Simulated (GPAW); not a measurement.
# MoGe2N4 monolayer in an electric field

How does MoGe2N4 monolayer screen a perpendicular field?

Method: GPAW, PAW setups; layer in a repeated cell with vacuum, relaxation of atoms and in-plane cell, in the first sound run; inputs show where later runs differ, in GPAW 26.7.0.

## (1) Starting point

The cell holds 7 atoms: 4 N, 2 Ge and 1 Mo. Cell: a = 3.020 Å, b = 3.020 Å, c = 21.109 Å, α = 90.0°, β = 90.0°, γ = 120.0°. Vacuum lies along c.

As a file:

```cif
data_structure
_symmetry_space_group_name_H-M 'P 1'
_symmetry_Int_Tables_number 1
_cell_length_a 3.0200
_cell_length_b 3.0200
_cell_length_c 21.1091
_cell_angle_alpha 90.000
_cell_angle_beta 90.000
_cell_angle_gamma 120.000
_cell_volume 166.73
loop_
_atom_site_label
_atom_site_type_symbol
_atom_site_fract_x
_atom_site_fract_y
_atom_site_fract_z
_atom_site_occupancy
N1 N 0.00000 0.00000 0.33161 1
Ge2 Ge 0.33333 0.66667 0.35945 1
N3 N 0.33333 0.66667 0.44662 1
Mo4 Mo 0.00000 0.00000 0.50000 1
N5 N 0.33333 0.66667 0.55338 1
Ge6 Ge 0.33333 0.66667 0.64055 1
N7 N 0.00000 0.00000 0.66839 1
```

## (2) Relaxation

The atoms are relaxed first, since the surface dipole, and with it the work function, follows the positions of the outer layers.

Input file run.py:

```python
import json
import numpy as np
from ase import Atoms
from ase.filters import FrechetCellFilter
from ase.optimize import BFGS
from gpaw import GPAW, PW

slab = Atoms(
    ['N', 'Ge', 'N', 'Mo', 'N', 'Ge', 'N'],
    positions=[
        [0.00000, 0.00000, 7.00000],
        [-0.00000, 1.74360, 7.58776],
        [-0.00000, 1.74360, 9.42776],
        [0.00000, 0.00000, 10.55455],
        [-0.00000, 1.74360, 11.68133],
        [-0.00000, 1.74360, 13.52133],
        [0.00000, 0.00000, 14.10910]],
    cell=[[3.02, 0.0, 0.0], [-1.51, 2.6154, 0.0], [0.0, 0.0, 21.1091]],
    pbc=[True, True, True])

slab.calc = GPAW(mode=PW(600), xc='PBE', kpts={'size': (12, 12, 1), 'gamma': True},
                 occupations={'name': 'fermi-dirac', 'width': 0.05}, nbands='200%',
                 convergence={'density': 1e-05}, maxiter=200,
                 symmetry={'tolerance': 1e-3}, txt='slab.txt')
result = {}
# The in-plane cell is free; stress needs a cell that repeats along all three vectors
path = []
opt = BFGS(FrechetCellFilter(slab, mask=[1, 1, 0, 0, 0, 1]), maxstep=0.2)
opt.attach(lambda: path.append((slab.get_potential_energy(), slab.positions.tolist(), slab.get_forces().tolist())))
result['relaxed'] = bool(opt.run(fmax=0.02, steps=45))
result['path'] = path
result['cell'] = slab.cell.tolist()
print('in-plane lattice', slab.cell.cellpar().round(4)[[0, 1, 5]])
energy = slab.get_potential_energy()
fermi = slab.calc.get_fermi_level()
v = slab.calc.get_electrostatic_potential().mean((0, 1)) - fermi
n = slab.calc.get_pseudo_density().mean((0, 1))
L = slab.cell[2, 2]
z = np.arange(len(v)) * L / len(v)
low, high = slab.positions[:, 2].min(), slab.positions[:, 2].max()
below, above = np.interp([low - 4.8, high + 4.8], z, v)
slopes = [np.interp(x, z, np.gradient(v, z)) for x in (low - 4.8, high + 4.8)]
eps = np.array([[slab.calc.get_eigenvalues(k, s) for k in range(len(slab.calc.get_ibz_k_points()))]
                for s in range(slab.calc.get_number_of_spins())]) - fermi
top, bottom = eps[eps < 0].max(), eps[eps > 0].min()
dipole = slab.get_dipole_moment()[2]
print(f'energy {energy:.4f} eV, Fermi level {fermi:.4f} eV, dipole {dipole:.5f} e A')
print(f'potential 4.8 A off the faces, from the Fermi level: lower {below:.4f} eV, upper {above:.4f} eV')
print(f'slope of the potential there: lower {slopes[0]:.5f}, upper {slopes[1]:.5f} eV/A')
print(f'nearest levels on the mesh: {top:.4f} and {bottom:.4f} eV')
print('magnetic moment', round(slab.get_magnetic_moment(), 3))
result.update(energy=energy, fermi=fermi, dipole=dipole, below=below, above=above, slopes=slopes, edges=[top, bottom],
              z=z.tolist(), v=v.tolist(), n=n.tolist(), positions=slab.positions.tolist(),
              forces=slab.get_forces(apply_constraint=False).tolist(), moments=slab.get_magnetic_moments().tolist())
json.dump(result, open('result.json', 'w'))
```

Command:

```
$ OMP_NUM_THREADS=1 OPENBLAS_NUM_THREADS=1 python run.py
```

The log of the run:

```text
Step          Energy          fmax
BFGS:    0      -54.345946        1.221481
BFGS:    1      -54.407388        0.824623
BFGS:    2      -54.551031        0.824038
BFGS:    3      -54.614591        0.867332
BFGS:    4      -54.656459        0.667704
BFGS:    5      -54.676374        0.276014
BFGS:    6      -54.676969        0.225235
BFGS:    7      -54.673854        0.198184
BFGS:    8      -54.665766        0.136360
BFGS:    9      -54.656137        0.113961
BFGS:   10      -54.649008        0.071152
BFGS:   11      -54.647886        0.018536
in-plane lattice [  2.9822   2.9822 120.    ]
energy -54.6479 eV, Fermi level 2.1468 eV, dipole 0.00120 e A
potential 4.8 A off the faces, from the Fermi level: lower 5.1316 eV, upper 5.1322 eV
slope of the potential there: lower -0.00095, upper 0.00070 eV/A
nearest levels on the mesh: -0.6957 and 0.6369 eV
magnetic moment 0.0
```

Elapsed: 16 min, on 1 thread of Arm Neoverse V2, shared host; peak memory 0.43 GiB.

This step gave:

| Property | Result |
| --- | --- |
| dipole along the normal | 0.001195 e·Å |
| levels nearest the Fermi level on the mesh | -0.6957, 0.6369 eV from the Fermi level |

The electrostatic potential energy of an electron (without an applied field's), less the Fermi level, planar mean oscillates, so the rows of the table below give means over windows of 1.14 Å about each position, cut where the curve ends. Its maxima inside the range that stand out by 2 % of the span (Å: eV): 8.6: -0.0475, 9.8: -8.54, 11.3: -8.54, 12.5: -0.0468. Its minima: 7.4: -24.0, 9.3: -12.7, 10.6: -27.1, 11.8: -12.7, 13.7: -24.0.

Electrostatic potential energy of an electron (without an applied field's), less the Fermi level, planar mean against z; means over each step:

z (Å), electrostatic potential energy of an electron (without an applied field's), less the Fermi level, planar mean (eV) and a bar from the least value:
```
     0.57        5.1 ##############################
     1.71        5.1 ##############################
     2.85        5.1 ##############################
     3.99        5.1 ##############################
     5.13        4.9 ##############################
     6.27       -4.4 ###################
     7.41      -19.7 
     8.55       -2.9 ####################
     9.69      -11.8 ##########
    10.83      -19.2 #
    11.97       -6.6 ################
    13.11      -10.3 ###########
    14.25      -16.7 ####
    15.39        3.3 ############################
    16.53        5.1 ##############################
    17.67        5.1 ##############################
    18.81        5.1 ##############################
    19.95        5.1 ##############################
```

Table of pseudo valence density, planar mean by z:

z (Å), pseudo valence density, planar mean (e/Å³) and a bar:
```
      3.5       0.00 
      4.0       0.00 
      4.5       0.00 
      5.0       0.01 
      5.5       0.03 #
      6.0       0.17 ###
      6.5       0.66 ###########
      7.0       0.84 ##############
      7.5       0.18 ###
      8.0       0.29 #####
      8.5       0.24 ####
      9.0       0.53 #########
      9.5       0.76 #############
     10.0       0.75 #############
     10.5       1.74 ##############################
     11.0       0.92 ################
     11.5       0.73 #############
     12.0       0.62 ###########
     12.5       0.26 #####
     13.0       0.26 #####
     13.5       0.19 ###
     14.0       0.71 ############
     14.5       0.75 #############
     15.0       0.24 ####
     15.5       0.04 #
     16.0       0.01 
     16.5       0.00 
     17.0       0.00 
     17.5       0.00
```

The relaxation lowered the energy of the cell by 0.302 eV (energies extrapolated to zero smearing; the optimiser's log prints free energies). The largest force left on a free atom is 0.019 eV/Å.

## (3) The slab's potential

The work function is the vacuum plateau of the electrostatic potential less the Fermi level; a dipole layer lets the two faces have plateaus of their own.

This step: GPAW, PAW setups; slab in vacuum (GPAW 26.7.0).

The cell differs from the one that the last finished run ended in (c 21.109 → 21.574 Å).

Edit run.py of step 2 so:

```diff
@@ -3,4 +3,2 @@
 from ase import Atoms
-from ase.filters import FrechetCellFilter
-from ase.optimize import BFGS
 from gpaw import GPAW, PW
@@ -10,25 +8,18 @@
     positions=[
-        [0.00000, 0.00000, 7.00000],
-        [-0.00000, 1.74360, 7.58776],
-        [-0.00000, 1.74360, 9.42776],
-        [0.00000, 0.00000, 10.55455],
-        [-0.00000, 1.74360, 11.68133],
-        [-0.00000, 1.74360, 13.52133],
-        [0.00000, 0.00000, 14.10910]],
-    cell=[[3.02, 0.0, 0.0], [-1.51, 2.6154, 0.0], [0.0, 0.0, 21.1091]],
-    pbc=[True, True, True])
+        [0.00000, -0.00000, 7.00000],
+        [0.00000, 1.72179, 7.67306],
+        [0.00000, 1.72179, 9.56434],
+        [-0.00000, -0.00000, 10.78700],
+        [0.00000, 1.72179, 12.00965],
+        [0.00000, 1.72179, 13.90093],
+        [0.00000, -0.00000, 14.57400]],
+    cell=[[2.98222, 0.0, 0.0], [-1.49111, 2.58268, 0.0], [0.0, 0.0, 21.574]],
+    pbc=[True, True, False])
 
-slab.calc = GPAW(mode=PW(600), xc='PBE', kpts={'size': (12, 12, 1), 'gamma': True},
+slab.calc = GPAW(mode=PW(500), xc='PBE', kpts={'size': (12, 12, 1), 'gamma': True},
                  occupations={'name': 'fermi-dirac', 'width': 0.05}, nbands='200%',
                  convergence={'density': 1e-05}, maxiter=200,
+                 poissonsolver={'dipolelayer': 'xy'},
                  symmetry={'tolerance': 1e-3}, txt='slab.txt')
 result = {}
-# The in-plane cell is free; stress needs a cell that repeats along all three vectors
-path = []
-opt = BFGS(FrechetCellFilter(slab, mask=[1, 1, 0, 0, 0, 1]), maxstep=0.2)
-opt.attach(lambda: path.append((slab.get_potential_energy(), slab.positions.tolist(), slab.get_forces().tolist())))
-result['relaxed'] = bool(opt.run(fmax=0.02, steps=45))
-result['path'] = path
-result['cell'] = slab.cell.tolist()
-print('in-plane lattice', slab.cell.cellpar().round(4)[[0, 1, 5]])
 energy = slab.get_potential_energy()
```

The log of the run:

```text
energy -52.9880 eV, Fermi level 2.0152 eV, dipole 0.00123 e A
potential 4.8 A off the faces, from the Fermi level: lower 5.1054 eV, upper 5.1081 eV
slope of the potential there: lower -0.00050, upper 0.00050 eV/A
nearest levels on the mesh: -0.6983 and 0.6398 eV
magnetic moment 0.0
```

Run time: 51 s. Hardware: 1 thread; peak memory 0.25 GiB.

Numbers from this step:

- dipole along the normal: 0.001229 e·Å
- levels nearest the Fermi level on the mesh: -0.6983, 0.6398 eV from the Fermi level
- upper work function: 5.108 eV
- lower work function: 5.105 eV
- upper ionisation energy: 5.806 eV

The electrostatic potential energy of an electron (without an applied field's), less the Fermi level, planar mean oscillates, so the rows of the table below give means over windows of 1.06 Å about each position, cut where the curve ends. Its maxima inside the range that stand out by 2 % of the span (Å: eV): 8.9: -0.0531, 9.9: -8.58, 11.7: -8.58, 12.7: -0.0520. Its minima: 7.6: -23.9, 9.6: -12.7, 10.8: -27.1, 11.9: -12.7, 14.0: -23.9.

Electrostatic potential energy of an electron (without an applied field's), less the Fermi level, planar mean against z; means over each step:

z (Å), electrostatic potential energy of an electron (without an applied field's), less the Fermi level, planar mean (eV) and a bar from the least value:
```
     0.53        5.1 ##############################
     1.59        5.1 ##############################
     2.65        5.1 ##############################
     3.71        5.1 ##############################
     4.77        5.1 ##############################
     5.83        4.0 #############################
     6.89      -12.8 #########
     7.95      -16.0 #####
     9.01       -3.4 ####################
    10.07      -13.2 ########
    11.13      -18.6 ##
    12.19       -6.9 ################
    13.25       -8.2 ##############
    14.31      -19.9 
    15.37        1.2 #########################
    16.43        5.0 ##############################
    17.49        5.1 ##############################
    18.55        5.1 ##############################
    19.61        5.1 ##############################
    20.67        5.1 ##############################
```

Table of pseudo valence density, planar mean by z:

z (Å), pseudo valence density, planar mean (e/Å³) and a bar:
```
        4       0.00 
        5       0.00 
        6       0.08 ##
        7       0.84 #################
        8       0.28 ######
        9       0.35 #######
       10       0.69 ##############
       11       1.48 ##############################
       12       0.73 ###############
       13       0.22 #####
       14       0.32 ######
       15       0.47 ##########
       16       0.02 
       17       0.00 
       18       0.00
```

Force by atom:

```
atom  x (eV/Å)  y (eV/Å)  z (eV/Å)    size
  N1    0.0000    0.0000   -0.0823  0.0823
 Ge2    0.0000    0.0000    0.0386  0.0386
  N3    0.0000    0.0000   -0.0140  0.0140
 Mo4    0.0000    0.0000    0.0000  0.0000
  N5    0.0000    0.0000    0.0140  0.0140
 Ge6    0.0000    0.0000   -0.0386  0.0386
  N7    0.0000    0.0000    0.0823  0.0823
```

The layer is gapped, so the Fermi level lies somewhere inside the gap, set by smearing and numerics, and these work functions are no property of the material; the band edges below the vacuum level are. The potential is flat to 5.0e-4 eV/Å where it is read, so the vacuum is wide enough.

## (4) Field on

A uniform field along the normal polarises the slab; the atoms stay fixed, so this is the electronic response alone.

Edit run.py of step 3 so:

```diff
@@ -4,2 +4,3 @@
 from gpaw import GPAW, PW
+from gpaw.external import ConstantElectricField
 
@@ -22,2 +23,3 @@
                  poissonsolver={'dipolelayer': 'xy'},
+                 external=ConstantElectricField(-0.2, [0, 0, 1]),
                  symmetry={'tolerance': 1e-3}, txt='slab.txt')
```

The log of the run:

```text
energy -52.9952 eV, Fermi level 2.0144 eV, dipole -0.07180 e A
potential 4.8 A off the faces, from the Fermi level: lower 4.2649 eV, upper 5.9519 eV
slope of the potential there: lower -0.00049, upper 0.00052 eV/A
nearest levels on the mesh: -0.6981 and 0.6395 eV
magnetic moment 0.0
```

It took 3 min on 1 thread; peak memory 0.55 GiB.

This step gave:

```yaml
dipole_along_the_normal: -0.07180 e·Å
levels_nearest_the_fermi_level_on_the_mesh: -0.6981, 0.6395 eV from the Fermi level
potential_below_the_slab_the_applied_field_s_own_ramp_left_out: 4.265 eV from the Fermi level
potential_above_the_slab_the_applied_field_s_own_ramp_left_out: 5.952 eV from the Fermi level
```

The electrostatic potential energy of an electron (without an applied field's), less the Fermi level, planar mean oscillates, so the rows of the table below give means over windows of 1.06 Å about each position, cut where the curve ends. Its maxima inside the range that stand out by 2 % of the span (Å: eV): 8.9: -0.407, 9.9: -8.74, 11.7: -8.42, 12.7: 0.301. Its minima: 7.6: -24.5, 9.6: -12.9, 10.8: -27.1, 11.9: -12.5, 14.0: -23.4.

Table of electrostatic potential energy of an electron (without an applied field's), less the Fermi level, planar mean by z; means over each step:

```
z (Å)  electrostatic potential energy of an electron (without an applied field's), less the Fermi level, planar mean (eV)
 0.53                                                                                                                4.42
 1.59                                                                                                                4.27
 2.65                                                                                                                4.26
 3.71                                                                                                                4.26
 4.77                                                                                                                4.23
 5.83                                                                                                                3.19
 6.89                                                                                                               -13.5
 7.95                                                                                                               -16.5
 9.01                                                                                                               -3.75
10.07                                                                                                               -13.4
11.13                                                                                                               -18.5
12.19                                                                                                               -6.61
13.25                                                                                                               -7.77
14.31                                                                                                               -19.3
15.37                                                                                                                2.02
16.43                                                                                                                5.83
17.49                                                                                                                5.94
18.55                                                                                                                5.95
19.61                                                                                                                5.95
20.67                                                                                                                5.95
```

Force by atom:

```
atom  x (eV/Å)  y (eV/Å)  z (eV/Å)   size
  N1     0.000     0.000    -0.025  0.025
 Ge2     0.000     0.000    -0.062  0.062
  N3    -0.001     0.001     0.029  0.029
 Mo4     0.000     0.000     0.002  0.002
  N5    -0.001     0.001     0.056  0.056
 Ge6     0.000     0.000    -0.139  0.139
  N7     0.000     0.000     0.141  0.141
```

The dipole is now -0.0718 e Å, against 0.0012 in the run without a field.

(Part 1 of 3 ends here.)

[Logs are printed without paths, hosts, clocks, repeated set-up lines and the standing remarks that a program may print on its own settings, such as how far it seeks lower states.]

[Hosts, paths, dates, database ids (printed as entryN), source tags and the programs' standing remarks are cut or masked in the printed files.]
